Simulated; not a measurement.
# Simulated STM of V(100)-c(2x2)-Se, hollow site

Wanted: filled- and empty-state images of V(100)-c(2x2)-Se, hollow site.

Calculated with an electronic-structure code; plane-wave DFT, PBE-D3(BJ), built-in PAW, in the first sound run; inputs show where later runs differ.

## (1) Starting point

The cell holds 11 atoms: 10 V and 1 Se. Its edges and angles: a = 4.271 Å, b = 4.271 Å, c = 24.826 Å, α = 90.0°, β = 90.0°, γ = 90.0°. Vacuum lies along c.

## (2) Relaxing the slab

The structure is relaxed first, because levels and dipoles at a surface follow the positions of the outer atoms.

Contents of input.yaml:

```yaml
crystal:
  lattice:
    - [4.2709249584, 0.0, 0.0]
    - [0.0, 4.2709249584, 0.0]
    - [0.0, 0.0, 24.8262855315]
  atoms:
    - { symbol: V, position: [0.0, 0.0, 0.3423790478] }
    - { symbol: V, position: [0.5, 0.5, 0.3423790478] }
    - { symbol: V, position: [0.0, 0.5, 0.4032016786] }
    - { symbol: V, position: [0.5, 0.0, 0.4032016786] }
    - { symbol: V, position: [0.0, 0.0, 0.4640243095] }
    - { symbol: V, position: [0.5, 0.5, 0.4640243095] }
    - { symbol: V, position: [0.0, 0.5, 0.5248469403] }
    - { symbol: V, position: [0.5, 0.0, 0.5248469403] }
    - { symbol: V, position: [0.0, 0.0, 0.5856695711] }
    - { symbol: V, position: [0.5, 0.5, 0.5856695711] }
    - { symbol: Se, position: [0.5, 0.0, 0.6576209522] }
kpoints:
  mp_grid: { grid: [7, 7, 1] }
hamiltonian:
  xc: pbe
  dispersion: d3bj
scf:
  occupations: { method: fermi_dirac, width: 0.1 }
  convergence: { dr2_threshold: 1.0e-08 }
efield:
  axis: 3
  dipole_correction: true
  ramp_position: 0.97
  ramp_width: 0.06
relax:
  f_tol: 0.015
  max_steps: 90
  constraints: [{ sites: [0, 1, 2, 3] }]
output:
  write_potential: true
  write_density: true
  volumetric_format: npy
```

On the command line:

```bash
$ dft run input.yaml --threads 4 --pin off --max-ram 6144MiB --backend cpu --events-out ev --progress --plain --runs-dir out
```

Numbers of over 12 decimals in the logs are rounded to 6 here.

The program printed:

```text
Engine: dft, aarch64-unknown-linux-gnu
Pseudopotentials: kind: paw
Pseudopotential: V, paw, valence charge 13, recommended cutoff 420 eV (normal), V.paw
Pseudopotential: Se, paw, valence charge 16, recommended cutoff 420 eV (normal), Se.paw
Functional definition: PBE
  parameter kappa = 0.804
  parameter beta = 0.066725
  exchange = pbe_x(kappa = kappa, mu = beta*pi^2/3)
  correlation = pbe_c(beta = beta)
Crystal: 11 atoms, lattice volume = 452.851 Å³
Basis set: ecut = 420 eV, 8827 PW (Γ), exchange–correlation on 60×60×360 points (8 copies of the dense FFT grid, shifted against one another)
Bands: 88, of which v1, the nominal top of the filled ones, is band 73 counted from 1 (72 counted from 0)
Symmetry: 8 space group operations
Space group: P4mm (ITA 99), of the structure as read, at distance tolerance 7.7e-5 Å
k-points: 10 of 49
Non-local potential: V, projectors of the file, l = 0: 3, l = 1: 2, l = 2: 3, l = 3: 1
Non-local potential: Se, projectors of the file, l = 0: 2, l = 1: 2, l = 2: 3, l = 3: 1
PAW form: soft (Blöchl's): semilocal exchange-correlation on the pseudo side does not see the compensation charge
PAW one-centre angular grid: V, 590 points (default); XC on 64 Gauss nodes
PAW one-centre angular grid: Se, 590 points (default); XC on 64 Gauss nodes
Initial density: superposition of atomic densities (neutral atoms: chi_scale 0, normalization atom), corrected by the library's trained network
Initial wavefunctions: pseudopotential atomic-orbital guess
Functional: x = pbe(κ = 0.804, μ = 0.219515), c = pbe(β = 0.066725)
SCF iter   1: F=—  HF=-34595.521255 eV  |F-HF|=—  |Δ(HF+E_count)|=         —  Δρ=1.84e-2  dr2=1.00e1  ethr=1.77e-3  p=-0.108 e·Å  D=-4.32e-2 V/Å  ΔV_dip=1.07 eV  dr2_dipole=3.05e0  V_vac-E_F(+/−)=5.02/3.95 eV  ⟨swp⟩=9.3  Hψ=3734  notcnv=0
efield: sawtooth ramp at fractional position 0.9700 (set: `efield.ramp_position`, or a place that a band, a saddle search or an elastic batch's reference lends), width 0.0600; the density the first Hamiltonian is built on has a dipole p = -0.108 e·Å; the dipole correction subtracts the counter field D = -4.32e-2 V/Å, which shifts the + side's vacuum level by +1.07 eV against the − side's; the planar-averaged density in the ramp window peaks in size at 4.4e-5 e/Å³
preconditioner: auto → LDOS  [metal: Δε(μ)=0.026 eV  Ē_g=3.072 eV  σ=0.100 eV  W_gap=0.06  n_scr=96 (ndim 8)  ℏωp=13.1 eV  f_vac=0.570  D(μ)=17.35/eV (n_scr^D=140)  β→1.0]
SCF iter   2: F=—  HF=-34595.415904 eV  |F-HF|=—  |Δ(HF+E_count)|=   1.05e-1  Δρ=5.52e-3  dr2=1.63e-1  ethr=1.77e-3  p=-0.117 e·Å  D=-4.69e-2 V/Å  ΔV_dip=1.16 eV  dr2_dipole=3.16e-3  V_vac-E_F(+/−)=4.96/3.79 eV  ⟨swp⟩=2.0  Hψ=1094  notcnv=0
SCF iter   3: F=—  HF=-34595.407637 eV  |F-HF|=—  |Δ(HF+E_count)|=   8.27e-3  Δρ=3.35e-3  dr2=9.38e-2  ethr=1.12e-4  p=-0.117 e·Å  D=-4.66e-2 V/Å  ΔV_dip=1.16 eV  dr2_dipole=8.50e-3  V_vac-E_F(+/−)=4.96/3.81 eV  ⟨swp⟩=3.9  Hψ=2113  notcnv=0
SCF iter   4: F=—  HF=-34595.401893 eV  |F-HF|=—  |Δ(HF+E_count)|=   5.74e-3  Δρ=1.26e-3  dr2=1.87e-2  ethr=6.42e-5  p=-0.115 e·Å  D=-4.60e-2 V/Å  ΔV_dip=1.14 eV  dr2_dipole=2.92e-3  V_vac-E_F(+/−)=4.96/3.82 eV  ⟨swp⟩=1.1  Hψ=895  notcnv=0
SCF iter   5: F=—  HF=-34595.401384 eV  |F-HF|=—  |Δ(HF+E_count)|=   5.10e-4  Δρ=2.19e-4  dr2=6.82e-4  ethr=1.28e-5  p=-0.114 e·Å  D=-4.55e-2 V/Å  ΔV_dip=1.13 eV  dr2_dipole=5.70e-5  V_vac-E_F(+/−)=4.96/3.83 eV  ⟨swp⟩=1.3  Hψ=885  notcnv=0
SCF iter   6: F=—  HF=-34595.401408 eV  |F-HF|=—  |Δ(HF+E_count)|=   2.37e-5  Δρ=7.64e-5  dr2=4.96e-5  ethr=4.67e-7  p=-0.112 e·Å  D=-4.49e-2 V/Å  ΔV_dip=1.12 eV  dr2_dipole=3.29e-6  V_vac-E_F(+/−)=4.95/3.84 eV  ⟨swp⟩=2.4  Hψ=1201  notcnv=0
SCF iter   7: F=—  HF=-34595.401665 eV  |F-HF|=—  |Δ(HF+E_count)|=   2.57e-4  Δρ=4.33e-5  dr2=1.34e-5  ethr=3.40e-8  p=-0.112 e·Å  D=-4.47e-2 V/Å  ΔV_dip=1.11 eV  dr2_dipole=7.56e-7  V_vac-E_F(+/−)=4.95/3.84 eV  ⟨swp⟩=2.6  Hψ=1195  notcnv=0
SCF iter   8: F=—  HF=-34595.401656 eV  |F-HF|=—  |Δ(HF+E_count)|=   8.89e-6  Δρ=2.24e-5  dr2=3.39e-6  ethr=9.17e-9  p=-0.111 e·Å  D=-4.45e-2 V/Å  ΔV_dip=1.10 eV  dr2_dipole=4.62e-9  V_vac-E_F(+/−)=4.95/3.85 eV  ⟨swp⟩=2.6  Hψ=1187  notcnv=0
SCF iter   9: F=—  HF=-34595.401551 eV  |F-HF|=—  |Δ(HF+E_count)|=   1.05e-4  Δρ=5.88e-6  dr2=3.05e-7  ethr=2.32e-9  p=-0.111 e·Å  D=-4.45e-2 V/Å  ΔV_dip=1.10 eV  dr2_dipole=5.20e-9  V_vac-E_F(+/−)=4.95/3.85 eV  ⟨swp⟩=2.0  Hψ=1139  notcnv=0
SCF iter  10: F=—  HF=-34595.401551 eV  |F-HF|=—  |Δ(HF+E_count)|=   7.02e-8  Δρ=2.56e-6  dr2=4.47e-8  ethr=2.09e-10  p=-0.111 e·Å  D=-4.44e-2 V/Å  ΔV_dip=1.10 eV  dr2_dipole=4.26e-10  V_vac-E_F(+/−)=4.95/3.85 eV  ⟨swp⟩=2.1  Hψ=1227  notcnv=0
SCF iter  11: F=-34595.401551 eV  HF=-34595.401551 eV  |F-HF|=5.57e-9  |Δ(HF+E_count)|=   2.05e-8  Δρ=6.86e-7  dr2=5.57e-9  ethr=6.85e-12  p=-0.111 e·Å  D=-4.44e-2 V/Å  ΔV_dip=1.10 eV  dr2_dipole=1.11e-9  V_vac-E_F(+/−)=4.95/3.85 eV  ⟨swp⟩=10.4  Hψ=5621  notcnv=0
SCF 1 converged in 11 iterations: F = -34595.401551 eV  dr2 = 5.57e-9
  greatest PAW one-centre occupation: 1.000 electrons in one spin orbital (limit 2), on the Se atom at site 10 (counted from 0), in its partial waves of l = 2
relax step   1: F+E_penalty+E_count = -34595.40155147 eV  Δ(F+E_penalty+E_count) = +0.000e0 eV  max|allowed force component| = 2.493e0 eV/Å  Δτ_max = 0.0000 Å  (11 SCF iters, accepted)
Initial density: handed on by an earlier stage of this run
Initial wavefunctions: those handed on with the density
iter 1 solved again at ethr=8.87e-4 eV; its pass at ethr=3.10e-3 eV (dr2=1.30e0 eV) is discarded
SCF iter   1: F=—  HF=-34595.909082 eV  |F-HF|=—  |Δ(HF+E_count)|=         —  Δρ=8.32e-3  dr2=1.32e0  ethr=8.87e-4  p=-0.111 e·Å  D=-4.44e-2 V/Å  ΔV_dip=1.10 eV  dr2_dipole=8.51e-2  V_vac-E_F(+/−)=4.96/3.86 eV  ⟨swp⟩=1.0  Hψ=2750  notcnv=0
efield: sawtooth ramp at fractional position 0.9700 (set: `efield.ramp_position`, or a place that a band, a saddle search or an elastic batch's reference lends), width 0.0600; the density the first Hamiltonian is built on has a dipole p = -0.111 e·Å; the dipole correction subtracts the counter field D = -4.44e-2 V/Å, which shifts the + side's vacuum level by +1.10 eV against the − side's; the planar-averaged density in the ramp window peaks in size at 6.9e-6 e/Å³
preconditioner: auto → LDOS  [metal: Δε(μ)=0.021 eV  Ē_g=3.127 eV  σ=0.100 eV  W_gap=0.05  n_scr=96 (ndim 8)  ℏωp=13.1 eV  f_vac=0.576  D(μ)=16.58/eV (n_scr^D=132)  β→1.0]
[...]
SCF iter  10: F=-34596.177431 eV  HF=-34596.177431 eV  |F-HF|=1.85e-8  |Δ(HF+E_count)|=   2.79e-8  Δρ=4.23e-7  dr2=1.33e-9  ethr=6.85e-12  p=-0.044 e·Å  D=-1.76e-2 V/Å  ΔV_dip=0.44 eV  dr2_dipole=5.16e-11  V_vac-E_F(+/−)=4.29/3.86 eV  ⟨swp⟩=9.6  Hψ=5571  notcnv=0
SCF 3 converged in 10 iterations: F = -34596.177431 eV  dr2 = 1.33e-9
relax step   3: F+E_penalty+E_count = -34596.17743116 eV  Δ(F+E_penalty+E_count) = -3.259e-1 eV  max|allowed force component| = 1.113e0 eV/Å  Δτ_max = 0.1949 Å  (10 SCF iters, accepted)
[...]
relax step   4: F+E_penalty+E_count = -34596.37551057 eV  Δ(F+E_penalty+E_count) = -1.981e-1 eV  max|allowed force component| = 3.453e-1 eV/Å  Δτ_max = 0.1946 Å  (10 SCF iters, accepted)
[...]
relax step   5: F+E_penalty+E_count = -34596.44456270 eV  Δ(F+E_penalty+E_count) = -6.905e-2 eV  max|allowed force component| = 3.891e-1 eV/Å  Δτ_max = 0.1768 Å  (11 SCF iters, accepted)
[...]
relax step   6: F+E_penalty+E_count = -34596.45592510 eV  Δ(F+E_penalty+E_count) = -1.136e-2 eV  max|allowed force component| = 6.985e-2 eV/Å  Δτ_max = 0.0290 Å  (9 SCF iters, accepted)
SCF iter   1: F=—  HF=-34596.456293 eV  |F-HF|=—  |Δ(HF+E_count)|=         —  Δρ=3.80e-4  dr2=1.26e-3  ethr=4.03e-5  p=-0.041 e·Å  D=-1.62e-2 V/Å  ΔV_dip=0.40 eV  dr2_dipole=8.04e-6  V_vac-E_F(+/−)=4.24/3.84 eV  ⟨swp⟩=2.3  Hψ=1283  notcnv=0
efield: sawtooth ramp at fractional position 0.9700 (set: `efield.ramp_position`, or a place that a band, a saddle search or an elastic batch's reference lends), width 0.0600; the density the first Hamiltonian is built on has a dipole p = -0.041 e·Å; the dipole correction subtracts the counter field D = -1.62e-2 V/Å, which shifts the + side's vacuum level by +0.40 eV against the − side's; the planar-averaged density in the ramp window peaks in size at 1.8e-6 e/Å³
preconditioner: auto → LDOS  [metal: Δε(μ)=0.008 eV  Ē_g=3.367 eV  σ=0.100 eV  W_gap=0.02  n_scr=96 (ndim 8)  ℏωp=13.1 eV  f_vac=0.595  D(μ)=13.62/eV (n_scr^D=114)  β→1.0]
SCF iter   2: F=—  HF=-34596.456222 eV  |F-HF|=—  |Δ(HF+E_count)|=   7.02e-5  Δρ=2.99e-4  dr2=6.05e-4  ethr=8.65e-7  p=-0.039 e·Å  D=-1.55e-2 V/Å  ΔV_dip=0.39 eV  dr2_dipole=1.25e-8  V_vac-E_F(+/−)=4.23/3.84 eV  ⟨swp⟩=2.0  Hψ=1286  notcnv=0
SCF iter   3: F=—  HF=-34596.456194 eV  |F-HF|=—  |Δ(HF+E_count)|=   2.83e-5  Δρ=1.02e-4  dr2=7.35e-5  ethr=4.14e-7  p=-0.040 e·Å  D=-1.58e-2 V/Å  ΔV_dip=0.39 eV  dr2_dipole=1.57e-6  V_vac-E_F(+/−)=4.23/3.84 eV  ⟨swp⟩=2.1  Hψ=1154  notcnv=0
SCF iter   4: F=—  HF=-34596.456418 eV  |F-HF|=—  |Δ(HF+E_count)|=   2.24e-4  Δρ=1.93e-5  dr2=2.95e-6  ethr=5.04e-8  p=-0.040 e·Å  D=-1.58e-2 V/Å  ΔV_dip=0.39 eV  dr2_dipole=1.29e-7  V_vac-E_F(+/−)=4.23/3.84 eV  ⟨swp⟩=2.4  Hψ=1197  notcnv=0
SCF iter   5: F=—  HF=-34596.456338 eV  |F-HF|=—  |Δ(HF+E_count)|=   8.03e-5  Δρ=6.90e-6  dr2=2.88e-7  ethr=2.02e-9  p=-0.040 e·Å  D=-1.58e-2 V/Å  ΔV_dip=0.39 eV  dr2_dipole=5.67e-9  V_vac-E_F(+/−)=4.23/3.84 eV  ⟨swp⟩=3.0  Hψ=1281  notcnv=0
SCF iter   6: F=—  HF=-34596.456338 eV  |F-HF|=—  |Δ(HF+E_count)|=   1.18e-7  Δρ=1.97e-6  dr2=3.58e-8  ethr=1.97e-10  p=-0.040 e·Å  D=-1.58e-2 V/Å  ΔV_dip=0.39 eV  dr2_dipole=3.32e-9  V_vac-E_F(+/−)=4.23/3.84 eV  ⟨swp⟩=2.7  Hψ=1227  notcnv=0
SCF iter   7: F=-34596.456338 eV  HF=-34596.456338 eV  |F-HF|=5.54e-9  |Δ(HF+E_count)|=   3.35e-8  Δρ=7.13e-7  dr2=3.67e-9  ethr=6.85e-12  p=-0.040 e·Å  D=-1.58e-2 V/Å  ΔV_dip=0.39 eV  dr2_dipole=8.48e-11  V_vac-E_F(+/−)=4.23/3.84 eV  ⟨swp⟩=9.8  Hψ=5661  notcnv=0
SCF 7 converged in 7 iterations: F = -34596.456338 eV  dr2 = 3.67e-9
relax step   7: F+E_penalty+E_count = -34596.45633801 eV  Δ(F+E_penalty+E_count) = -4.129e-4 eV  max|allowed force component| = 1.067e-2 eV/Å  Δτ_max = 0.0061 Å  (7 SCF iters, accepted)
NSCF: frozen V_eff on 10 k-points
the band table was solved once a step of the walk had ended and its energy, with any forces and stress, was formed, with the checks that follow a solve (3965 applications of the Hamiltonian). They found nothing against the state; the energy, forces and stress were not computed again (output.eigenvalues in the input reference)
WARN: The output density's exchange-correlation potential varies sharply where the density is thin. Do not read a vacuum level from v_tot or v_xc, or from such a field of the output density. On a cell that repeats whose density bears no net charge and no dipole along the vacuum's axis use v_es (v_loc + v_h of the components); under efield.dipole_correction with no amplitude use v_es + v_field, which holds any externa [...]
SCF converged after 7 iterations
Free energy (F): -34596.456338 eV
Harris-Foulkes:  -34596.456338 eV  (|F-HF|=5.54e-9)
Internal energy: -34595.991269 eV  (E = F + TS)
E sigma→0 (E₀):  -34596.223803 eV
Entropy (-TS):   -0.465069 eV (-42.279 meV/atom)
Fermi energy:    2.927295 eV
Dipole field:    D = -0.015813 V/Å  (p = -0.039574 e·Å, saw-weighted, corrected)
Work function:   Φ+ = 4.2333 eV   Φ− = 3.8407 eV
Levels:          The Fermi level and band energies are counted from a zero that moves with the ramp; work functions are not
--- Per-component energies (eV) ---
  E_band       = -3721.753476
  E_kinetic    = 3474.276215
  E_local      = -209690.712784  (includes V_loc(G=0)·N_el)
  E_nonlocal   = -1045.904651
  E_hartree    = 103524.108515
  E_xc         = -1403.502881
  E_vxc        = -1744.817548  (∫ρ·V_xc dr)
  E_paw        = -13040.639526  (= ΣΔE_a)
  E_vpaw       = -1761.586639  (= ΣTr[D̂ρ^β])
  E_aug_tail   = 0.002098  (compensation charges beyond the density's cutoff)
  E_efield     = 0.000313  (sawtooth field / dipole correction)
  E_vefield    = -1.228114  (∫n·V_field dr)
  E_ewald      = 83591.660380
  E_disp       = -5.278948  (pairwise vdW)
  E_smearing   = -0.465069  (= −TS)
  E_closure    = 0.000000  (closes the sum)
  Σ components = -34596.456338   (vs F -34596.456338, Δ=0.00e0)
--- Forces (eV/Å), atoms counted from 1 ---
  atom   1  V     -0.00000000     0.00000000     1.31526279
  atom   2  V      0.00000000     0.00000000     1.31526279
  atom   3  V      0.00000000     0.00000000    -1.27438818
  atom   4  V      0.00000000     0.00000000    -1.35806249
  atom   5  V      0.00000000     0.00000000    -0.00036240
  atom   6  V      0.00000000     0.00000000    -0.00036240
  atom   7  V      0.00000000     0.00000000    -0.00076618
  atom   8  V      0.00000000     0.00000000     0.00608831
  atom   9  V      0.00000000     0.00000000     0.00401691
  atom  10  V      0.00000000     0.00000000     0.00401691
  atom  11  Se     0.00000000     0.00000000    -0.01066775
  max |Σ_I F_I| component: 3.83e-5 eV/Å
--- Band table (eV; the first three rows and the last of 10) ---
  k-point 0: bands = [... 69 lower, 2.9315, 3.0830, 3.1846, 3.1846, 3.2812, 3.2812, 3.5801, 3.5801, ... 11 higher]
  k-point 1: bands = [... 69 lower, 2.8053, 2.8703, 3.0554, 3.0818, 3.1982, 3.3003, 3.3712, 3.3910, ... 11 higher]
  k-point 2: bands = [... 69 lower, 2.3384, 2.5578, 2.6913, 2.7194, 3.1647, 3.1758, 3.2345, 3.3827, ... 11 higher]
  k-point 9: bands = [... 69 lower, 2.6444, 2.6459, 2.6695, 2.9001, 2.9159, 3.1931, 3.3498, 3.5166, ... 11 higher]
--- Relaxed structure (7 steps of the walk, 7 accepted, 0 SCFs on fresh bases) ---
  F+E_penalty+E_count = -34596.45633801 eV   max|allowed force component| = 1.067e-2 eV/Å
  atoms:
    - { symbol: V, position: [0.0, 0.0, 0.342379] }
    - { symbol: V, position: [0.5, 0.5, 0.342379] }
    - { symbol: V, position: [0.0, 0.5, 0.4032016786] }
    - { symbol: V, position: [0.5, 0.0, 0.4032016786] }
    - { symbol: V, position: [0, 0.0, 0.461090] }
    - { symbol: V, position: [0.5, 0.5, 0.461090] }
    - { symbol: V, position: [0, 0.5, 0.521275] }
    - { symbol: V, position: [0.5, 0.0, 0.519170] }
    - { symbol: V, position: [0, 0.0, 0.574404] }
    - { symbol: V, position: [0.5, 0.5, 0.574404] }
    - { symbol: Se, position: [0.5, 0.0, 0.627275] }
```

Wall time 97 s (4 threads of Arm Neoverse V1, shared host); peak memory 1.2 GiB.

This run has no spin polarisation, although V can carry a moment.

The steps of the relaxation:

```csv
step,energy less that of the first step (eV),largest force component (eV/Å)
1,0.0000,2.4928
2,-0.4500,1.9009
3,-0.7759,1.1127
4,-0.9740,0.3453
5,-1.0430,0.3891
6,-1.0544,0.0699
7,-1.0548,0.0107
```

The run keeps the 8 symmetry operations that it works with, so distortions that break them were not tested.

The atoms that moved most (Å):

```csv
atom,dx,dy,dz,length
Se11,0.000,0.000,-0.753,0.753
V9,0.000,0.000,-0.280,0.280
V10,0.000,0.000,-0.280,0.280
V8,0.000,0.000,-0.141,0.141
V7,0.000,0.000,-0.089,0.089
V5,0.000,0.000,-0.073,0.073
V6,0.000,0.000,-0.073,0.073
```

Numbers from this step:

```
energy at zero smearing        : -34596.2238 eV
work function, upper face      : 4.233 eV
work function, lower face      : 3.841 eV
dipole along the normal        : -0.03957 e·Å
step between the vacuum levels : 0.3926 eV
```

The relaxation took 7 steps and lowered the energy by 1.1 eV; the largest force on the free atoms ends at 0.011 eV/Å.

The work function of the upper face is 4.23 eV.

(Part 1 of 3 ends here.)

[Logs are printed without paths, hosts, clocks, repeated set-up lines and the standing remarks that a program may print on its own settings, such as how far it seeks lower states.]

[Hosts, paths, dates, database ids (printed as entryN), source tags and the programs' standing remarks are cut or masked in the printed files.]
